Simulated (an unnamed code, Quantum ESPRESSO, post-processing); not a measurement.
Entries from a set of simulations; values are calculated unless marked as measured.

```xyz
5
Lattice="2.700 0.000 0.000 1.350 2.338 0.000 0.000 0.000 25.415" Properties=species:S:1:pos:R:3 subject="Ru(0001), 4 layers, one monolayer of Al on hcp sites: vacuum level and surface dipole" method="plane-wave DFT, PBE, GBRV ultrasoft pseudopotentials (and 5 further levels or steps)" program="unnamed code, Quantum ESPRESSO 7.5 and post-processing" settings_of_one_run="cutoff 40 Ry, smearing, Marzari-Vanderbilt smearing, smearing width 0.02 Ry, assume isolated esm, esm bc bc1, SCF threshold 1.00e-7 Ry, gbrv-pbe-1.5 potentials, 12×12×1 k-mesh, mpi ranks 4, pools 4, omp threads 1" notes="The program’s warnings: large negative density. Without a correction the vacuum potential slopes by 63 meV/Å, so no single vacuum level can be read." covered_face_by_esm="4.26 eV" covered_face_by_dft="4.29 eV"
Ru    2.700    1.559   -4.285
Ru    0.000    0.000   -2.147
Ru    2.700    1.559   -0.023
Ru    0.000    0.000    2.142
Al    2.700    1.559    4.285
```

Measured cost of this study's runs, whether or not they are used above (AlRu4, 5 atoms), on shared hosts:

| program | run | level | k-mesh | cutoff | hardware | runs | wall time |
| --- | --- | --- | --- | --- | --- | --- | --- |
| unnamed code | relaxation of atoms | PBE | 12×12×1 | 420 eV | 4 threads of AMD EPYC 9R14 (Zen 4) | 1 | 8.9 s |

Each time is that of one step. Some steps read the files of earlier runs, which need not all be listed here.

[Logs are printed without paths, hosts, clocks, repeated set-up lines and the standing remarks that a program may print on its own settings, such as how far it seeks lower states.]

[Hosts, paths, dates, database ids (printed as entryN), source tags and the programs' standing remarks are cut or masked in the printed files.]

[Maps of the electrostatic potential energy from the unnamed code leave out the sawtooth potential of an applied field or a dipole correction, so their vacuum need not be flat; planar profiles and work functions include it.]
